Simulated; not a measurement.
# LuGaN2 (invented, alpha-NaFeO2 type): band edges against volume, part 2 of 4

How does the volume move the gap of LuGaN2 (invented, alpha-NaFeO2 type)? The cell was relaxed beforehand at this level; its volume lies 9.6 % over that of the starting entry.

DFT PBE, scalar-relativistic, plane waves, PAW.

So far, gap on the ground-state mesh (eV): step 2 (tighter thresholds) 1.54; step 3 (curvature at the band edges) 1.54.

**4. Another volume, V/V0 1.06**

The geometry is relaxed under the constraints or the target pressure that the input names.

The next volume of the series.

The cell differs from the one that the last finished run ended in (a 5.436 → 5.542 Å, b 5.436 → 5.542 Å, c 5.436 → 5.542 Å).

The input, input.yaml:

```yaml
crystal:
  lattice:
    - [1.6573051368, 0.9568455669, 5.2014006134]
    - [-1.6573051368, 0.9568455669, 5.2014006134]
    - [0.0, -1.9136911337, 5.2014006134]
  atoms:
    - { symbol: Ga, position: [1.0, 0.0, 0.0] }
    - { symbol: Lu, position: [0.5, 0.5, 0.5] }
    - { symbol: "N", position: [0.2558685894, 0.2558685894, 0.2558685894] }
    - { symbol: "N", position: [0.7441314106, 0.7441314106, 0.7441314106] }
kpoints:
  mp_grid: { grid: [12, 12, 12] }
hamiltonian:
  xc: pbe
scf:
  occupations: { method: gaussian, width: 0.02 }
output:
  forces: true
  stress: true
  eigenvalues: true
relax:
  adjacent_minimum: "off"
  f_tol: 0.001
  max_steps: 60
  cell: { stress_tol: 0.02, fix: [volume] }
```

Run with:

```
> dft run input.yaml --threads 4 --pin off --max-ram 8192MiB --backend cpu --events-out ev --progress --plain --runs-dir out
```

Numbers of over 12 decimals in the logs are rounded to 6 here.

Log:

```text
[...]
Crystal: 4 atoms, lattice volume = 49.490 Å³
Basis set: ecut = 420 eV, 989 PW (Γ), FFT grids on a1−a3, a2−a3, a3, exchange–correlation on 48×48×80 points (8 copies of the dense FFT grid, shifted against one another)
Bands: 29, of which v1, the nominal top of the filled ones, is band 24 counted from 1 (23 counted from 0)
Symmetry: 12 space group operations
[...]
--- Relaxed structure (5 steps of the walk, 5 accepted, 1 SCFs on fresh bases) ---
[...]
cell:  # Å, volume = 49.4898 Å³
    - [1.656781, 0.956543, 5.204691]
    - [-1.656781, 0.956543, 5.204691]
    - [0, -1.913086, 5.204691]
  atoms:
    - { symbol: Ga, position: [1.0, -5.551115123125783e-17, 0.0] }
    - { symbol: Lu, position: [0.500000, 0.500000, 0.500000] }
    - { symbol: N, position: [0.255190, 0.255190, 0.255190] }
    - { symbol: N, position: [0.744810, 0.744810, 0.744810] }
[key lines of the parts left out:]
SCF converged after 9 iterations
Free energy (F): -19286.490338 eV
Fermi energy:    14.507651 eV
P = ⅓ Tr σ = -9.2381 GPa (-92.381 kbar)
```

It took 22 s on 4 threads of Arm Neoverse V2, shared host; peak memory 0.63 GiB.

Relaxation path:

| step | energy less that of the first step (eV) | largest force component (eV/Å) | pressure (GPa) | volume (Å³) |
| --- | --- | --- | --- | --- |
| 1 | 0.0000 | 0.1623 | -9.44 | 49.49 |
| 2 | -0.0010 | 0.0486 | -9.17 | 49.49 |
| 3 | -0.0016 | 0.0244 | -9.21 | 49.49 |
| 4 | -0.0017 | 0.0123 | -9.26 | 49.49 |
| 5 | -0.0018 | 0.0001 | -9.24 | 49.49 |
| 6* | -0.0018 | 0.0001 | -9.24 | 49.49 |

Relaxation steps marked * repeat the geometry before them on a plane-wave basis chosen anew for their cell, so energy and pressure can jump there.

The run keeps the 12 symmetry operations that it works with, so distortions that break them were not tested.

| conventional cell, symmetrised | before | after | change |
| --- | --- | --- | --- |
| a (Å) | 3.315 | 3.314 | -0.0 % |
| b (Å) | 3.315 | 3.314 | -0.0 % |
| c (Å) | 15.604 | 15.614 | +0.1 % |
| volume (Å³/atom) | 12.37 | 12.37 | +0.0 % |

The atoms that moved most (Å, as changes of fractional coordinates times the final cell):

| atom | dx | dy | dz | length |
| --- | --- | --- | --- | --- |
| N3 | 0.000 | 0.000 | -0.011 | 0.011 |
| N4 | 0.000 | 0.000 | 0.011 | 0.011 |

The relaxed structure:

```cif
data_structure
_symmetry_space_group_name_H-M 'P 1'
_symmetry_Int_Tables_number 1
_cell_length_a 5.5452
_cell_length_b 5.5452
_cell_length_c 5.5452
_cell_angle_alpha 34.769
_cell_angle_beta 34.769
_cell_angle_gamma 34.769
_cell_volume 49.49
loop_
_atom_site_label
_atom_site_type_symbol
_atom_site_fract_x
_atom_site_fract_y
_atom_site_fract_z
_atom_site_occupancy
Ga1 Ga 0.00000 0.00000 0.00000 1
Lu2 Lu 0.50000 0.50000 0.50000 1
N3 N 0.25519 0.25519 0.25519 1
N4 N 0.74481 0.74481 0.74481 1
```

The relaxation ends with a largest force component of 7.5e-5 eV/Å.

**5. Band mesh and path, V/V0 1.06**

Transport needs the bands over the whole zone. They are solved at fixed density on 18×18×18 points, with empty bands.

The input, input.yaml:

```yaml
crystal:
  lattice:
    - [1.6567811076, 0.9565430185, 5.2046914726]
    - [-1.6567811076, 0.9565430185, 5.2046914726]
    - [0.0, -1.9130860369, 5.2046914726]
  atoms:
    - { symbol: Ga, position: [1.0, 0.0, 0.0] }
    - { symbol: Lu, position: [0.5, 0.5, 0.5] }
    - { symbol: "N", position: [0.2551895838, 0.2551895838, 0.2551895838] }
    - { symbol: "N", position: [0.7448104162, 0.7448104162, 0.7448104162] }
kpoints:
  mp_grid: { grid: [12, 12, 12] }
  band_path:
    path:
      - [[0.0, 0.0, 0.0], [0.5, 0.5, 0.5], [0.81081544, 0.18918456, 0.5]]
      - [[0.5, -0.18918456, 0.18918456], [0.5, 0.0, 0.0], [0.0, 0.0, 0.0], [0.34459228, -0.34459228, 0.0]]
      - [[0.65540772, 0.0, 0.34459228], [0.5, 0.0, 0.5], [0.0, 0.0, 0.0]]
    npoints: 8
hamiltonian:
  xc: pbe
scf:
  occupations: { method: gaussian, width: 0.01 }
  n_extra_bands: 10
output:
  eigenvalues: true
  boltztrap: { nscf_kmesh: [18, 18, 18] }
checkpoint:
  read: start.run
  write: ck
  compress: false
  write_wavefunctions: false
  write_every: 100000
```

Log:

```text
[...]
Crystal: 4 atoms, lattice volume = 49.490 Å³
Basis set: ecut = 420 eV, 989 PW (Γ), FFT grids on a1−a3, a2−a3, a3
Bands: 34, of which v1, the nominal top of the filled ones, is band 24 counted from 1 (23 counted from 0)
Symmetry: 12 space group operations
[...]
k-points: 189 of 1728
[...]
SCF iter   6: F=-19286.490329 eV  HF=-19286.490329 eV  |F-HF|=3.64e-12  |Δ(HF+E_count)|=  3.64e-12  Δρ=1.22e-8  dr2=3.02e-14  ethr=1.00e-12  ⟨swp⟩=2.0  Hψ=16573  notcnv=0
SCF 1 converged in 6 iterations: F = -19286.490329 eV  dr2 = 3.02e-14
[...]
SCF converged after 6 iterations
Free energy (F): -19286.490329 eV
[...]
Internal energy: -19286.490329 eV  (E = F + TS)
E sigma→0 (E₀):  -19286.490329 eV
Fermi energy:    14.507653 eV
[...]
--- Band table (eV; the first three rows and the last of 189) ---
  k-point 0: bands = [... 20 lower, 11.9776, 13.5001, 13.5001, 13.9533, 15.0620, 18.1365, 18.5126, 18.5126, ... 6 higher]
  k-point 1: bands = [... 20 lower, 11.9627, 12.9030, 13.4237, 13.9058, 15.6861, 17.8896, 18.6631, 18.6967, ... 6 higher]
  k-point 2: bands = [... 20 lower, 11.8630, 12.0106, 13.3019, 13.6132, 16.3682, 17.6500, 18.9973, 19.1843, ... 6 higher]
  k-point 188: bands = [... 20 lower, 11.9200, 11.9200, 13.5960, 13.5960, 16.9142, 17.3970, 18.5302, 18.5302, ... 6 higher]
```

Run time: 9.8 s. Hardware: 4 threads; peak memory 0.74 GiB; 38 s of CPU time.

The electronic bands at the labelled points (eV, zero at the Fermi level of the run; v1 is the highest filled band, c1 the lowest empty one):

| point | v4 | v3 | v2 | v1 | c1 | c2 | c3 | c4 |
| --- | --- | --- | --- | --- | --- | --- | --- | --- |
| Γ | -2.53 | -1.01 | -1.01 | -0.55 | 0.55 | 3.63 | 4.00 | 4.00 |
| halfway | -2.56 | -2.02 | -0.96 | -0.96 | 1.86 | 2.92 | 4.04 | 4.04 |
| T | -2.59 | -2.59 | -0.91 | -0.91 | 2.41 | 2.89 | 4.02 | 4.02 |
| halfway | -2.92 | -2.68 | -2.02 | -1.14 | 2.38 | 3.27 | 3.31 | 4.88 |
| H2 | -3.85 | -3.77 | -1.91 | -1.47 | 2.64 | 4.08 | 4.24 | 5.53 |
| jump to H0 | -3.85 | -3.77 | -1.91 | -1.47 | 2.64 | 4.08 | 4.24 | 5.53 |
| halfway | -3.83 | -3.41 | -2.15 | -1.74 | 2.73 | 3.32 | 5.58 | 5.59 |
| L | -3.93 | -3.53 | -1.60 | -1.09 | 2.17 | 3.20 | 5.87 | 6.84 |
| halfway | -3.29 | -2.88 | -1.47 | -1.23 | 2.27 | 2.76 | 5.04 | 5.36 |
| Γ | -2.53 | -1.01 | -1.01 | -0.55 | 0.55 | 3.63 | 4.00 | 4.00 |
| halfway | -3.78 | -2.37 | -2.29 | -1.56 | 2.31 | 3.47 | 4.21 | 5.67 |
| S0 | -3.92 | -3.73 | -2.06 | -1.48 | 2.62 | 4.11 | 4.54 | 5.19 |
| jump to S2 | -3.92 | -3.73 | -2.06 | -1.48 | 2.62 | 4.11 | 4.54 | 5.19 |
| halfway | -3.47 | -3.27 | -1.97 | -1.32 | 1.73 | 2.93 | 4.62 | 6.10 |
| F | -2.46 | -2.36 | -2.13 | -1.98 | 1.16 | 1.91 | 4.67 | 6.66 |
| halfway | -3.44 | -2.87 | -1.16 | -1.12 | 2.54 | 2.69 | 4.70 | 5.23 |
| Γ | -2.53 | -1.01 | -1.01 | -0.55 | 0.55 | 3.63 | 4.00 | 4.00 |

On this path the gap is direct, 1.11 eV, with the valence top at Γ and the conduction bottom at Γ.

**6. Effective masses, V/V0 1.06**

input.yaml, the sections that differ from step 5:

```yaml
kpoints:
  mp_grid: { grid: [12, 12, 12] }
output:
  eigenvalues: true
  eigenstates:
    kpoints:
      - [0.0, 0.0, 0.0]
      - [0.002109479, -0.002109479, 0.0]
      - [0.001217908, 0.001217908, -0.002435817]
      - [0.006626819, 0.006626819, 0.006626819]
      - [0.002352818, -0.000630436, -0.001722383]
      - [0.000630436, -0.002352818, 0.001722383]
      - [0.006177496, 0.003194242, 0.004685869]
      - [-0.003194242, -0.006177496, -0.004685869]
      [... 204 more points cut here ...]
# crystal, hamiltonian, scf, checkpoint: as in step 5
```

Log:

```text
[...]
Crystal: 4 atoms, lattice volume = 49.490 Å³
Basis set: ecut = 420 eV, 989 PW (Γ), FFT grids on a1−a3, a2−a3, a3
Bands: 34, of which v1, the nominal top of the filled ones, is band 24 counted from 1 (23 counted from 0)
Symmetry: 12 space group operations
[...]
k-points: 189 of 1728
[...]
--- Band table (eV; the first three rows and the last of 189) ---
  k-point 0: bands = [... 20 lower, 11.9776, 13.5001, 13.5001, 13.9533, 15.0620, 18.1365, 18.5126, 18.5126, ... 6 higher]
  k-point 1: bands = [... 20 lower, 11.9627, 12.9030, 13.4237, 13.9058, 15.6861, 17.8896, 18.6631, 18.6967, ... 6 higher]
  k-point 2: bands = [... 20 lower, 11.8630, 12.0106, 13.3019, 13.6132, 16.3682, 17.6500, 18.9973, 19.1843, ... 6 higher]
  k-point 188: bands = [... 20 lower, 11.9200, 11.9200, 13.5960, 13.5960, 16.9142, 17.3970, 18.5302, 18.5302, ... 6 higher]
[key lines of the parts left out:]
SCF converged after 6 iterations
Free energy (F): -19286.490329 eV
Fermi energy:    14.507653 eV
```

The job ended after 6 s (4 threads; peak memory 0.59 GiB; 22 s of CPU time).

Principal masses from central differences at 0.008 and 0.03 1/Å; none where several bands meet, where no mass tensor could be fitted or where the gap at the point is too small for a parabola. Band extrema:

| band | point | k1 | k2 | k3 | valleys in the zone | degeneracy | E - E_VBM (eV) | direct gap there (eV) | m1 (m_e) | m2 (m_e) | m3 (m_e) | DOS mass of one valley (m_e) | conductivity mass (m_e) | non-parabolicity (1/eV) |
| --- | --- | --- | --- | --- | --- | --- | --- | --- | --- | --- | --- | --- | --- | --- |
| conduction | Γ | 0 | 0 | 0 | 1 | 1 | 1.109 | 1.109 | 0.107 | 0.138 | 0.138 | 0.126 | 0.126 | 0.75 |
| conduction | F | 0 | -0.5 | -0.5 | 3 | 1 | 1.712 | 3.141 | 0.228 | 0.445 | 1.1 | 0.482 | 0.398 | - |
| valence | Γ | 0 | 0 | 0 | 1 | 1 | 0 | 1.109 | - | - | - | - | - | - |
| valence | (0.2,0.28,0.28) | 0.2047 | 0.275 | 0.275 | 6 | 1 | -0.3079 | 2.875 | 0.275 | 0.783 | 2.53 | 0.817 | 0.565 | - |

At V/V0 = 1.06 the gap is 1.11 eV, from Γ to Γ, against 1.54 eV (Γ to Γ) at 1.

**7. Another volume, V/V0 1.03**

The next volume of the series.

The cell differs from the one that the last finished run ended in (a 5.545 → 5.489 Å, b 5.545 → 5.489 Å, c 5.545 → 5.489 Å).

The input, input.yaml:

```yaml
crystal:
  lattice:
    - [1.6415203192, 0.9477321982, 5.1518604546]
    - [-1.6415203192, 0.9477321982, 5.1518604546]
    - [0.0, -1.8954643964, 5.1518604546]
  atoms:
    - { symbol: Ga, position: [1.0, 0.0, 0.0] }
    - { symbol: Lu, position: [0.5, 0.5, 0.5] }
    - { symbol: "N", position: [0.2558685894, 0.2558685894, 0.2558685894] }
    - { symbol: "N", position: [0.7441314106, 0.7441314106, 0.7441314106] }
kpoints:
  mp_grid: { grid: [12, 12, 12] }
hamiltonian:
  xc: pbe
scf:
  occupations: { method: gaussian, width: 0.02 }
output:
  forces: true
  stress: true
  eigenvalues: true
relax:
  adjacent_minimum: "off"
  f_tol: 0.001
  max_steps: 60
  cell: { stress_tol: 0.02, fix: [volume] }
```

Log:

```text
[...]
Crystal: 4 atoms, lattice volume = 48.089 Å³
Basis set: ecut = 420 eV, 959 PW (Γ), FFT grids on a1−a3, a2−a3, a3, exchange–correlation on 48×48×80 points (8 copies of the dense FFT grid, shifted against one another)
Bands: 29, of which v1, the nominal top of the filled ones, is band 24 counted from 1 (23 counted from 0)
Symmetry: 12 space group operations
[...]
--- Relaxed structure (5 steps of the walk, 5 accepted, 1 SCFs on fresh bases) ---
[...]
cell:  # Å, volume = 48.0892 Å³
    - [1.641244, 0.947573, 5.153593]
    - [-1.641244, 0.947573, 5.153593]
    - [0, -1.895146, 5.153593]
  atoms:
    - { symbol: Ga, position: [1.0, -5.551115123125783e-17, 0.0] }
    - { symbol: Lu, position: [0.500000, 0.500000, 0.500000] }
    - { symbol: N, position: [0.255538, 0.255538, 0.255538] }
    - { symbol: N, position: [0.744462, 0.744462, 0.744462] }
[key lines of the parts left out:]
SCF converged after 8 iterations
Free energy (F): -19286.553070 eV
Fermi energy:    15.143453 eV
P = ⅓ Tr σ = -5.0036 GPa (-50.036 kbar)
```

Run time: 21 s. Hardware: 4 threads; peak memory 0.62 GiB.

Step by step:

| step | energy less that of the first step (eV) | largest force component (eV/Å) | pressure (GPa) | volume (Å³) |
| --- | --- | --- | --- | --- |
| 1 | 0.0000 | 0.0846 | -5.10 | 48.09 |
| 2 | -0.0003 | 0.0227 | -4.97 | 48.09 |
| 3 | -0.0004 | 0.0120 | -4.99 | 48.09 |
| 4 | -0.0004 | 0.0075 | -5.01 | 48.09 |
| 5 | -0.0004 | 0.0000 | -5.00 | 48.09 |
| 6* | -0.0004 | 0.0001 | -5.00 | 48.09 |

Relaxation steps marked * repeat the geometry before them on a plane-wave basis chosen anew for their cell, so energy and pressure can jump there.

The run keeps the 12 symmetry operations that it works with, so distortions that break them were not tested.

| conventional cell, symmetrised | before | after | change |
| --- | --- | --- | --- |
| a (Å) | 3.283 | 3.282 | -0.0 % |
| b (Å) | 3.283 | 3.282 | -0.0 % |
| c (Å) | 15.456 | 15.461 | +0.0 % |
| volume (Å³/atom) | 12.02 | 12.02 | -0.0 % |

The relaxed structure:

```cif
data_structure
_symmetry_space_group_name_H-M 'P 1'
_symmetry_Int_Tables_number 1
_cell_length_a 5.4910
_cell_length_b 5.4910
_cell_length_c 5.4910
_cell_angle_alpha 34.783
_cell_angle_beta 34.783
_cell_angle_gamma 34.783
_cell_volume 48.09
loop_
_atom_site_label
_atom_site_type_symbol
_atom_site_fract_x
_atom_site_fract_y
_atom_site_fract_z
_atom_site_occupancy
Ga1 Ga 0.00000 0.00000 0.00000 1
Lu2 Lu 0.50000 0.50000 0.50000 1
N3 N 0.25554 0.25554 0.25554 1
N4 N 0.74446 0.74446 0.74446 1
```

The cell shrank by 0.0 % in volume. First to last step the energy falls by 0.000 eV, across changes of basis; the largest move, 0.005 Å, is that of N3 and 1 other atom alike.

**8. Band mesh and path, V/V0 1.03**

The input, input.yaml:

```yaml
crystal:
  lattice:
    - [1.6412444368, 0.9475729174, 5.1535925882]
    - [-1.6412444368, 0.9475729174, 5.1535925882]
    - [0.0, -1.8951458348, 5.1535925882]
  atoms:
    - { symbol: Ga, position: [1.0, 0.0, 0.0] }
    - { symbol: Lu, position: [0.5, 0.5, 0.5] }
    - { symbol: "N", position: [0.2555382556, 0.2555382556, 0.2555382556] }
    - { symbol: "N", position: [0.7444617444, 0.7444617444, 0.7444617444] }
kpoints:
  mp_grid: { grid: [12, 12, 12] }
  band_path:
    path:
      - [[0.0, 0.0, 0.0], [0.5, 0.5, 0.5], [0.81079541, 0.18920459, 0.5]]
      - [[0.5, -0.18920459, 0.18920459], [0.5, 0.0, 0.0], [0.0, 0.0, 0.0], [0.34460229, -0.34460229, 0.0]]
      - [[0.65539771, 0.0, 0.34460229], [0.5, 0.0, 0.5], [0.0, 0.0, 0.0]]
    npoints: 8
hamiltonian:
  xc: pbe
scf:
  occupations: { method: gaussian, width: 0.01 }
  n_extra_bands: 10
output:
  eigenvalues: true
  boltztrap: { nscf_kmesh: [18, 18, 18] }
checkpoint:
  read: start.run
  write: ck
  compress: false
  write_wavefunctions: false
  write_every: 100000
```

Log:

```text
[...]
Crystal: 4 atoms, lattice volume = 48.089 Å³
Basis set: ecut = 420 eV, 959 PW (Γ), FFT grids on a1−a3, a2−a3, a3
Bands: 34, of which v1, the nominal top of the filled ones, is band 24 counted from 1 (23 counted from 0)
Symmetry: 12 space group operations
[...]
k-points: 189 of 1728
[...]
--- Band table (eV; the first three rows and the last of 189) ---
  k-point 0: bands = [... 20 lower, 12.4247, 13.9986, 13.9986, 14.4846, 15.8023, 18.7477, 19.0621, 19.0621, ... 6 higher]
  k-point 1: bands = [... 20 lower, 12.4110, 13.4280, 13.9208, 14.4312, 16.3974, 18.4579, 19.2339, 19.2537, ... 6 higher]
  k-point 2: bands = [... 20 lower, 12.3095, 12.5317, 13.8006, 14.1194, 17.0688, 18.1868, 19.5989, 19.7606, ... 6 higher]
  k-point 188: bands = [... 20 lower, 12.3598, 12.3598, 14.1029, 14.1029, 17.4818, 18.1183, 19.0851, 19.0851, ... 6 higher]
[key lines of the parts left out:]
SCF converged after 6 iterations
Free energy (F): -19286.553061 eV
Fermi energy:    15.143454 eV
```

Run time: 9.8 s. Hardware: 4 threads; peak memory 0.72 GiB; 37 s of CPU time.

Electronic bands along the path, in eV, zero at the Fermi level of the run; v1 is the highest filled band, c1 the lowest empty one:

| point | v4 | v3 | v2 | v1 | c1 | c2 | c3 | c4 |
| --- | --- | --- | --- | --- | --- | --- | --- | --- |
| Γ | -2.72 | -1.15 | -1.15 | -0.66 | 0.66 | 3.60 | 3.92 | 3.92 |
| halfway | -2.75 | -2.10 | -1.09 | -1.09 | 1.94 | 2.85 | 3.96 | 3.96 |
| T | -2.78 | -2.78 | -1.04 | -1.04 | 2.34 | 2.98 | 3.94 | 3.94 |
| halfway | -3.10 | -2.85 | -2.17 | -1.26 | 2.42 | 3.15 | 3.25 | 4.90 |
| H2 | -3.94 | -3.86 | -2.05 | -1.59 | 2.69 | 4.02 | 4.21 | 5.52 |
| jump to H0 | -3.94 | -3.86 | -2.05 | -1.59 | 2.69 | 4.02 | 4.21 | 5.52 |
| halfway | -3.94 | -3.58 | -2.30 | -1.87 | 2.82 | 3.22 | 5.55 | 5.60 |
| L | -3.98 | -3.78 | -1.71 | -1.20 | 2.04 | 3.31 | 5.95 | 6.91 |
| halfway | -3.40 | -3.08 | -1.62 | -1.36 | 2.34 | 2.64 | 5.01 | 5.33 |
| Γ | -2.72 | -1.15 | -1.15 | -0.66 | 0.66 | 3.60 | 3.92 | 3.92 |
| halfway | -3.91 | -2.51 | -2.45 | -1.72 | 2.36 | 3.38 | 4.15 | 5.73 |
| S0 | -3.98 | -3.84 | -2.21 | -1.61 | 2.67 | 4.08 | 4.48 | 5.17 |
| jump to S2 | -3.98 | -3.84 | -2.21 | -1.61 | 2.67 | 4.08 | 4.48 | 5.17 |
| halfway | -3.60 | -3.44 | -2.13 | -1.44 | 1.64 | 2.97 | 4.62 | 6.11 |
| F | -2.62 | -2.54 | -2.31 | -2.11 | 0.99 | 1.99 | 4.71 | 6.69 |
| halfway | -3.61 | -3.06 | -1.29 | -1.26 | 2.43 | 2.75 | 4.70 | 5.18 |
| Γ | -2.72 | -1.15 | -1.15 | -0.66 | 0.66 | 3.60 | 3.92 | 3.92 |

On this path the gap is direct, 1.32 eV, with the valence top at Γ and the conduction bottom at Γ.

**9. Curvature at the band edges, V/V0 1.03**

input.yaml, the sections that differ from step 8:

```yaml
kpoints:
  mp_grid: { grid: [12, 12, 12] }
output:
  eigenvalues: true
  eigenstates:
    kpoints:
      - [0.0, 0.0, 0.0]
      - [0.002089697, -0.002089697, 0.0]
      - [0.001206487, 0.001206487, -0.002412975]
      - [0.006561758, 0.006561758, 0.006561758]
      - [0.002330755, -0.000624524, -0.001706231]
      - [0.000624524, -0.002330755, 0.001706231]
      - [0.006117503, 0.003162224, 0.004639863]
      - [-0.003162224, -0.006117503, -0.004639863]
      [... 204 more points cut here ...]
# crystal, hamiltonian, scf, checkpoint: as in step 8
```

Log:

```text
[...]
Crystal: 4 atoms, lattice volume = 48.089 Å³
Basis set: ecut = 420 eV, 959 PW (Γ), FFT grids on a1−a3, a2−a3, a3
Bands: 34, of which v1, the nominal top of the filled ones, is band 24 counted from 1 (23 counted from 0)
Symmetry: 12 space group operations
[...]
k-points: 189 of 1728
[...]
--- Band table (eV; the first three rows and the last of 189) ---
  k-point 0: bands = [... 20 lower, 12.4247, 13.9986, 13.9986, 14.4846, 15.8023, 18.7477, 19.0621, 19.0621, ... 6 higher]
  k-point 1: bands = [... 20 lower, 12.4110, 13.4280, 13.9208, 14.4312, 16.3974, 18.4579, 19.2339, 19.2537, ... 6 higher]
  k-point 2: bands = [... 20 lower, 12.3095, 12.5317, 13.8006, 14.1194, 17.0688, 18.1868, 19.5989, 19.7606, ... 6 higher]
  k-point 188: bands = [... 20 lower, 12.3598, 12.3598, 14.1029, 14.1029, 17.4818, 18.1183, 19.0851, 19.0851, ... 6 higher]
[key lines of the parts left out:]
SCF converged after 6 iterations
Free energy (F): -19286.553061 eV
Fermi energy:    15.143454 eV
```

It took 5.8 s on 4 threads; peak memory 0.58 GiB; 22 s of CPU time.

At V/V0 = 1.03 the gap is 1.32 eV, from Γ to Γ, against 1.11 eV (Γ to Γ) at 1.06.

(Continued in part 3 of 4.)

[Launcher and loader lines and one remark on files are left out of these logs.]

[Logs are printed without paths, hosts, clocks, repeated set-up lines and the standing remarks that a program may print on its own settings, such as how far it seeks lower states.]

[Hosts, paths, dates, database ids (printed as entryN), source tags and the programs' standing remarks are cut or masked in the printed files.]
